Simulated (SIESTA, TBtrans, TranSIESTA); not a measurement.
# Green-function transport: ethenedithiolate between two Cu chains, part 3 of 5

How does ethenedithiolate between two Cu chains carry current as the voltage rises? The current runs along the third cell vector; the first and last atoms are layers of the leads.

SIESTA 5.4.2, TranSIESTA 5.4.2 and TBtrans 5.4.2; PBE, numerical atomic orbitals (SZP), PseudoDojo norm-conserving files converted to PSML; Green functions with half-infinite leads (the session's first sound run).

So far, transmission at the Fermi level: step 4 (transmission at zero bias) 0.0109. Also open channels of the lead: step 4 1.000.

In doubt: a PseudoDojo file used here is known to give poor structures and forces, which bears on pressures, cells, forces and phonons.

## 5. The open system under bias, bias -0.3 V

This step: PBE, numerical atomic orbitals (SZP), PseudoDojo norm-conserving files converted to PSML; open system by non-equilibrium Green functions (TranSIESTA 5.4.2).

The lower lead's level is set to -0.15 eV and the upper one's to +0.15 eV. The run starts from the density of the voltage before, since a large jump in bias often fails to converge.

DEV.fdf

```
SystemLabel DEV
NumberOfAtoms 18
NumberOfSpecies 4
%block ChemicalSpeciesLabel
  1 29 Cu
  2 16 S
  3 1 H
  4 6 C
%endblock ChemicalSpeciesLabel
LatticeConstant 1.0 Ang
%block LatticeVectors
  9.394686 0.000000 0.000000
  0.000000 9.000000 0.000000
  0.000000 0.000000 33.055357
%endblock LatticeVectors
AtomicCoordinatesFormat Ang
%block AtomicCoordinatesAndAtomicSpecies
  4.697343 4.500000 1.150000 1
  4.697343 4.500000 3.450000 1
  4.697343 4.500000 5.750000 1
  4.697343 4.500000 8.050000 1
  4.697343 4.500000 10.350000 1
  4.697343 4.500000 12.650000 1
  3.579058 4.500004 14.671272 2
  6.144686 4.500004 15.992797 3
  4.056145 4.500004 16.335130 4
  5.338542 4.500003 16.720227 4
  3.250001 4.500004 17.062561 3
  5.815628 4.500004 18.384086 2
  4.697343 4.500000 20.405357 1
  4.697343 4.500000 22.705357 1
  4.697343 4.500000 25.005357 1
  4.697343 4.500000 27.305357 1
  4.697343 4.500000 29.605357 1
  4.697343 4.500000 31.905357 1
%endblock AtomicCoordinatesAndAtomicSpecies
XC.Functional GGA
XC.Authors PBE
PAO.BasisSize SZP
PAO.EnergyShift 0.01 Ry
PAO.SplitNorm 0.15
Mesh.Cutoff 300 Ry
ElectronicTemperature 300 K
Spin non-polarized
MaxSCFIterations 120
SCF.MustConverge true
SCF.DM.Tolerance 0.002
SCF.H.Tolerance 0.03 eV
TS.SCF.DM.Tolerance 0.0001
TS.SCF.H.Tolerance 3.675e-04 Ry
SCF.Mixer.Method Pulay
SCF.Mixer.Weight 0.1
SCF.Mixer.History 4
WriteMullikenPop 1
%block kgrid.MonkhorstPack
  1 0 0 0.0
  0 1 0 0.0
  0 0 5 0.0
%endblock kgrid.MonkhorstPack
%block TS.Elecs
  Left
  Right
%endblock TS.Elecs
%block TS.Elec.Left
  HS ELEC.TSHS
  DM-init bulk
  chemical-potential Left
  semi-inf-direction -A3
  electrode-position 1
  bulk true
  Eta 0.0001 eV
  Out-of-core true
  tbt.Out-of-core false
%endblock TS.Elec.Left
%block TS.Elec.Right
  HS ELEC.TSHS
  DM-init bulk
  chemical-potential Right
  semi-inf-direction +A3
  electrode-position end -1
  bulk true
  Eta 0.0001 eV
  Out-of-core true
  tbt.Out-of-core false
%endblock TS.Elec.Right
%block TS.ChemPots
  Left
  Right
%endblock TS.ChemPots
%block TS.ChemPot.Left
  mu V/2
  contour.eq
    begin
      C-Left
      T-Left
    end
%endblock TS.ChemPot.Left
%block TS.Contour.C-Left
  part circle
  from -130.0 eV + V/2 to -10 kT + V/2
  points 40
  method g-legendre
%endblock TS.Contour.C-Left
%block TS.Contour.T-Left
  part tail
  from prev to inf
  points 10
  method g-fermi
%endblock TS.Contour.T-Left
%block TS.ChemPot.Right
  mu -V/2
  contour.eq
    begin
      C-Right
      T-Right
    end
%endblock TS.ChemPot.Right
%block TS.Contour.C-Right
  part circle
  from -130.0 eV - V/2 to -10 kT - V/2
  points 40
  method g-legendre
%endblock TS.Contour.C-Right
%block TS.Contour.T-Right
  part tail
  from prev to inf
  points 10
  method g-fermi
%endblock TS.Contour.T-Right
TS.Elecs.Neglect.Principal true
TS.Contours.Eq.Pole 2.5 eV
%block TS.Contours.nEq
  neq
%endblock TS.Contours.nEq
%block TS.Contour.nEq.neq
  part line
  from -|V|/2 - 5 kT to |V|/2 + 5 kT
  delta 0.02 eV
  method mid-rule
%endblock TS.Contour.nEq.neq
SaveElectrostaticPotential true
DM.UseSaveDM true
SolutionMethod transiesta
TS.Voltage -0.3 eV
TS.SCF.dQ.Converge false
TS.Contours.nEq.Eta 0.005 eV
```

Launch:

```sh
$ OMP_NUM_THREADS=1 mpirun -n 2 siesta DEV.fdf > main.scf-0.3.out
```

What it wrote:

```text
[set-up: chosen lines alone; mixer, timer, moment and ruler lines and repeats of a warning are left out throughout]
                           *  WELCOME TO SIESTA  *
reinit: Reading from file DEV.fdf
reinit: System Label: DEV
Semicore shell(s) with  8 electrons included in the valence for Cu
# WARNING: This information might be incomplete!
siesta: System type = chain
initatomlists: Number of atoms, orbitals, and projectors:     18   200   278
redata: Spin configuration                          = none
redata: Mesh Cutoff                                 =   300.0000 Ry
redata: Max. number of SCF Iter                     =      120
Total number of electrons:   250.000000
siesta: k-grid: Number of k-points = 3
ts: Voltage                                         =   -0.3000 Volts
ts: Electronic temperature                          =  300.000000 K
ts: Solution method                                 =    BTD
ts:           >> Electrodes <<
ts: >> Left
ts:   Semi-infinite direction for electrode         = negative wrt. E3
ts:   Chemical shift                                =   -0.150000 eV
ts:   Electronic temperature                        =  300.000000 K
ts:   Bulk H, S in electrode region                 =    T
ts: >> Right
ts:   Semi-infinite direction for electrode         = positive wrt. E3
ts:   Chemical shift                                =    0.150000 eV
ts:   Electronic temperature                        =  300.000000 K
ts:   Bulk H, S in electrode region                 =    T
ts:            >> Residual contour <<
ts:    Number of poles                              =   16
ts:    Number of poles                              =   16
ts:          >> Equilibrium contour <<
ts:         >> non-Equilibrium contour <<
 Left principal cell is perfect!
 Right principal cell is perfect!
Attempting to read DM, EDM from TSDE file... Succeeded...
                     *  WELCOME TO TRANSIESTA  *
InitMesh: MESH = 100 x 96 x 360 = 3456000
InitMesh: Mesh cutoff (required, used) =   300.000   313.139 Ry
[...]
transiesta: Charge distribution, target =    250.00000
Total charge                  [Q]  :    250.00903
Device                        [D]  :     97.51668
Left                          [E1] :    75.64440
Left                 / device [C1] :     0.42397
Right                         [E2] :    75.64440
Right                / device [C2] :     0.42398
Other                         [O]  :      0.35560
Excess charge                [dQ]  :  9.02918E-03
ts-q:         D        E1        C1        E2        C2         dQ
ts-q:    98.564    75.644     0.401    75.644     0.440  0.105E+01
[...]
iscf     Eharris(eV)        E_KS(eV)     FreeEng(eV)     dDmax    Ef(eV) dHmax(eV)
ts-scf:    1   -74595.701657   -74602.263558   -74602.263558  0.313257 -3.045606 10.150755
ts-q:    83.388    75.644     0.404    75.644     0.273 -0.143E+02
ts-scf:    2   -71500.264127   -73721.948494   -73721.948494  1.960259 -3.045606232.932678
ts-q:    96.725    75.644     0.416    75.644     0.487 -0.728E+00
ts-scf:    3   -74641.549611   -74594.991509   -74594.991509  1.960374 -3.045606 11.453576
ts-q:    97.899    75.644     0.442    75.644     0.445  0.430E+00
ts-scf:    4   -74605.682710   -74603.345043   -74603.345043  0.375019 -3.045606  5.165398
ts-q:    97.818    75.644     0.422    75.644     0.441  0.326E+00
ts-scf:    5   -74602.396964   -74602.929326   -74602.929326  0.044593 -3.045606  5.432009
ts-q:    97.589    75.644     0.420    75.644     0.431  0.840E-01
ts-scf:    6   -74601.373004   -74602.168685   -74602.168685  0.041853 -3.045606  3.982734
ts-q:    97.904    75.644     0.429    75.644     0.400  0.378E+00
ts-scf:    7   -74601.220732   -74602.566489   -74602.566489  0.171698 -3.045606  4.185912
ts-q:    97.570    75.644     0.425    75.644     0.415  0.547E-01
ts-scf:    8   -74601.544025   -74602.265677   -74602.265677  0.121549 -3.045606  0.579013
ts-q:    97.514    75.644     0.423    75.644     0.418 -0.143E-04
ts-scf:    9   -74601.980606   -74602.121298   -74602.121298  0.009515 -3.045606  0.185272
ts-q:    97.519    75.644     0.424    75.644     0.421  0.891E-02
ts-scf:   10   -74602.269078   -74602.197369   -74602.197369  0.008441 -3.045606  0.193226
ts-q:    97.537    75.644     0.423    75.644     0.423  0.276E-01
ts-scf:   11   -74602.329034   -74602.267355   -74602.267355  0.005711 -3.045606  0.275429
ts-q:    97.529    75.644     0.423    75.644     0.424  0.197E-01
[... further lines left out ...]
ts-q:    97.524    75.644     0.422    75.644     0.425  0.159E-01
ts-scf:   26   -74602.264458   -74602.264789   -74602.264789  0.000246 -3.045606  0.030920
ts-q:    97.523    75.644     0.422    75.644     0.425  0.148E-01
ts-scf:   27   -74602.254314   -74602.259391   -74602.259391  0.004750 -3.045606  0.014003
ts-q:    97.522    75.644     0.422    75.644     0.425  0.140E-01
ts-scf:   28   -74602.253214   -74602.256193   -74602.256193  0.007891 -3.045606  0.003088
ts-q:    97.523    75.644     0.422    75.644     0.425  0.149E-01
ts-scf:   29   -74602.264581   -74602.260516   -74602.260516  0.003184 -3.045606  0.007842
ts-q:    97.523    75.644     0.422    75.644     0.425  0.142E-01
ts-scf:   30   -74602.255737   -74602.258049   -74602.258049  0.004720 -3.045606  0.003490
ts-q:    97.523    75.644     0.422    75.644     0.425  0.142E-01
ts-scf:   31   -74602.257244   -74602.257631   -74602.257631  0.002053 -3.045606  0.002076
ts-q:    97.523    75.644     0.422    75.644     0.425  0.143E-01
ts-scf:   32   -74602.258467   -74602.258065   -74602.258065  0.001091 -3.045606  0.000504
ts-q:    97.523    75.644     0.422    75.644     0.425  0.143E-01
ts-scf:   33   -74602.257981   -74602.258025   -74602.258025  0.000148 -3.045606  0.000414
ts-q:    97.523    75.644     0.422    75.644     0.425  0.143E-01
ts-scf:   34   -74602.258012   -74602.258019   -74602.258019  0.000105 -3.045606  0.000236
ts-q:    97.523    75.644     0.422    75.644     0.425  0.144E-01
ts-scf:   35   -74602.258187   -74602.258108   -74602.258108  0.000256 -3.045606  0.000253
ts-q:    97.523    75.644     0.422    75.644     0.425  0.143E-01
ts-scf:   36   -74602.257903   -74602.258001   -74602.258001  0.000128 -3.045606  0.000206
ts-q:    97.523    75.644     0.422    75.644     0.425  0.143E-01
ts-scf:   37   -74602.257995   -74602.257998   -74602.257998  0.000059 -3.045606  0.000166
SCF Convergence by DM+H criterion
max |DM_out - DM_in|         :     0.0000585377
max |H_out - H_in|      (eV) :     0.0001655101
     Q(TS) - Q(dev)          :     0.0143256997
SCF cycle converged after 37 iterations
[...]
siesta: E_KS(eV) =           -62810.5755
[...]
Max    3.307000    constrained
[...]
Max    3.307000    constrained
[...]
transiesta: Charge distribution, target =    250.00000
Total charge                  [Q]  :    250.01433
Device                        [D]  :     97.52283
Left                          [E1] :    75.64440
Left                 / device [C1] :     0.42243
Right                         [E2] :    75.64440
Right                / device [C2] :     0.42467
Other                         [O]  :      0.35560
Excess charge                [dQ]  :  1.43257E-02
[...]
siesta: Final energy (eV):
siesta:  Band Struct. =   -8571.715251
siesta:       Kinetic =   29090.262282
siesta:       Hartree =   54688.991345
siesta:         Edftu =       0.000000
siesta:       Eso     =       0.000000
siesta:    Ext. field =       0.000000
siesta:         Exch. =   -7541.242532
siesta:         Corr. =    -397.314761
siesta:     Bulk bias =       0.000000
siesta:   Exch.-corr. =   -7938.557293
siesta:  Ion-electron = -138833.148642
siesta:       Ion-ion =     181.876765
siesta:       Ekinion =       0.000000
siesta: D3 dispersion =       0.000000
siesta:         Total =  -62810.575544
ts:         E-dN  =       4.332949
ts:     Band Stru =   -3003.964469
ts:       Kinetic =    9991.832390
ts:      Ion-elec = -131526.401204
ts:         Total =  -74602.257998
siesta:         Fermi =      -3.045606
siesta: Atomic forces (eV/Ang):
siesta:      1   -0.000008    0.000000    0.134612
siesta:      2   -0.000083    0.000000    0.017808
siesta:      3   -0.009543    0.000000    0.189550
siesta:      4    0.074848   -0.000000   -0.849603
siesta:      5   -0.184441    0.000001    0.109470
siesta:      6   -0.220496    0.000002    0.822740
siesta:      7   -0.858150    0.000000   -2.637490
siesta:      8    1.937521    0.000000   -1.939069
siesta:      9   -1.250615   -0.000002   -3.307000
siesta:     10    1.326782   -0.000002    3.304831
siesta:     11   -1.950920    0.000000    1.931472
siesta:     12    0.752595   -0.000001    2.619645
siesta:     13    0.291329    0.000002   -0.718425
siesta:     14    0.151983    0.000000   -0.004886
siesta:     15   -0.069807   -0.000000    0.583665
siesta:     16    0.008892    0.000000   -0.258835
siesta:     17    0.000064    0.000000   -0.021880
siesta:     18    0.000005    0.000000    0.130616
siesta: ----------------------------------------
siesta:    Tot   -0.000045   -0.000000    0.107221
[...]
WARNING: BASIS_ENTHALPY and BASIS_HARRIS_ENTHALPY files are deprecated. They will be removed in future releases.
[...]
Mulliken Atomic Populations:
Atom #   charge [q] valence [e]  Species
     1     0.000000   19.000000  Cu
     2     0.000000   19.000000  Cu
     3    -0.000906   19.000906  Cu
     4    -0.032507   19.032507  Cu
     5     0.001451   18.998549  Cu
     6     0.219362   18.780638  Cu
     7    -0.032904    6.032904  S
     8     0.174696    0.825304  H
     9    -0.328308    4.328308  C
    10    -0.330093    4.330093  C
    11     0.177141    0.822859  H
    12    -0.030086    6.030086  S
    13     0.214365   18.785635  Cu
    14    -0.012004   19.012004  Cu
    15    -0.033189   19.033189  Cu
    16    -0.001343   19.001343  Cu
    17    -0.000000   19.000000  Cu
    18     0.000000   19.000000  Cu
--------------------
 Total    -0.014326
[...]
dhscf: Vacuum level (max, mean) =    1.702929    0.362884 eV
[...]
Job completed
Job completed
```

The job ended after 53 s (2 MPI ranks of Arm Neoverse V2, shared host; peak memory 0.83 GiB).

Numbers from this step:

```yaml
excess_charge_of_the_open_region: 0.0143 e
```

Electrostatic, mean over the points within 1.5 Å of the atoms' projections. Potential energy less that at 0 V, bias -0.3 V against z:

```csv
z (Å),"potential energy less that at 0 V, bias -0.3 V (eV)"
0,-0.150
2,-0.145
4,-0.140
6,-0.135
8,-0.137
10,-0.129
12,-0.1000
14,0.0729
16,0.131
18,0.154
20,0.153
22,0.147
24,0.148
26,0.145
28,0.144
30,0.146
32,0.149
```

The open region is not held to a fixed charge; it ends 0.014 electron over neutrality, which is small. The potential in the middle of the channel lies nearer to the level of the second (high z) lead than halfway; the runs don't show the cause.

## 6. Transmission and current under bias, bias -0.3 V

This step: PBE, numerical atomic orbitals (SZP), PseudoDojo norm-conserving files converted to PSML; open system by non-equilibrium Green functions (TBtrans 5.4.2).

The transmission is formed anew from the Hamiltonian under bias, and the current is its integral weighted by the difference of the leads' Fermi functions.

TBT.fdf

```
TS.Voltage -0.3 eV
%block TBT.k
  1 0 0 0.0
  0 1 0 0.0
  0 0 1 0.0
%endblock TBT.k
%block TBT.Contour.line
  from -2.0125 eV to 2.0125 eV
  delta 0.025 eV
  method mid-rule
%endblock TBT.Contour.line
TBT.T.Bulk true
TBT.DOS.Gf true
TBT.T.Eig 3
TBT.Elecs.Eta 0.0001 eV
TBT.DOS.A true
TBT.Current.Orb true
%include DEV.fdf
```

Launch:

```sh
$ OMP_NUM_THREADS=1 mpirun -n 2 tbtrans TBT.fdf > main.tbt-0.3.out
```

What it wrote:

```text
[set-up: chosen lines alone; mixer, timer, moment and ruler lines and repeats of a warning are left out throughout]
                           *  WELCOME TO TBtrans  *
reinit: Reading from file TBT.fdf
reinit: System Label: DEV
tbt: Number of transport k-points = 1
tbt: Electronic temperature (reference)             =  300.0000 K
tbt: Voltage                                        =   -0.3000 Volts
tbt:           >> Electrodes <<
tbt: >> Left
tbt:   Chemical shift                               =   -0.150000 eV
tbt:   Electronic temperature                       =  300.000000 K
tbt:   Electrode self-energy imaginary Eta          =  0.1000E-03 eV
tbt: >> Right
tbt:   Chemical shift                               =    0.150000 eV
tbt:   Electronic temperature                       =  300.000000 K
tbt:   Electrode self-energy imaginary Eta          =  0.1000E-03 eV
ts:              >> TBtrans contour <<
 Left principal cell is perfect!
 Right principal cell is perfect!
Region (10): [A]-device
  [ 5 -- 14 ]
  [ 1 -- 4 ]
  [ 5 -- 6 ]
  [ 15 -- 18 ]
  [ 13 -- 14 ]
Region (4): [TRI] device region
tbt: [memory] sum of electrode and sparse: 604.219 kB
tbt: Estimated file size of DEV.TBT.nc: 3.821 MB
[...]
Currents (ensure entire Fermi function window):
Left -> Right, V [V] / I [A]: -.300000     V / -.271344E-06 A
Left -> Right, V [V] / P [W]: -.300000     V / -.144049E-07 W
```

Run time: 2 s. Hardware: 2 MPI ranks; peak memory 0.22 GiB.

Numbers from this step:

| Property | Result |
| --- | --- |
| transmission at the Fermi level | 0.01350 |
| current | -5.43e-7 A, both spins |

One spin; bias -0.3 V. The transmission by energy, zero at the mean Fermi level:

energy (eV), log10 transmission and a bar from the least value:
```
   -2.000       -0.4 ###########################
   -1.900       -0.4 ###########################
   -1.800       -0.5 ##########################
   -1.700       -0.6 ##########################
   -1.600       -0.6 ##########################
   -1.500       -0.6 #########################
   -1.400        0.0 ##############################
   -1.300        0.0 #############################
   -1.200        0.0 #############################
   -1.100        0.0 #############################
   -1.000        0.0 #############################
   -0.900        0.1 ##############################
   -0.850        0.1 ##############################
   -0.800       -0.3 ###########################
   -0.750       -0.3 ############################
   -0.700       -0.5 ##########################
   -0.600       -0.5 ###########################
   -0.500       -0.5 ##########################
   -0.400       -0.4 ###########################
   -0.300       -0.5 ###########################
   -0.275       -0.5 ###########################
   -0.200       -0.5 ##########################
   -0.100       -1.7 ###################
    0.000       -1.9 ##################
    0.100       -2.0 #################
    0.200       -2.3 ###############
    0.300       -2.5 ##############
    0.400       -2.6 #############
    0.500       -2.7 #############
    0.600       -2.8 ############
    0.700       -2.9 ###########
    0.800       -3.0 ###########
    0.900       -3.1 ##########
    1.000       -3.2 ##########
    1.100       -3.3 #########
    1.200       -3.4 ########
    1.300       -3.5 ########
    1.400       -3.7 #######
    1.500       -3.8 ######
    1.600       -3.9 #####
    1.700       -4.1 ####
    1.800       -4.3 ###
    1.900       -4.5 ##
    2.000       -4.8
```

The current is -0.543 μA for both spins, so I/V is 0.0233 G0. TBtrans prints one spin, half of that.

(Continued in part 4 of 5.)

[Logs are printed without paths, hosts, clocks, repeated set-up lines and the standing remarks that a program may print on its own settings, such as how far it seeks lower states.]

[Hosts, paths, dates, database ids (printed as entryN), source tags and the programs' standing remarks are cut or masked in the printed files.]

[The hand estimate by Mott's formula is printed only where it lies within 25 % of the full integral.]
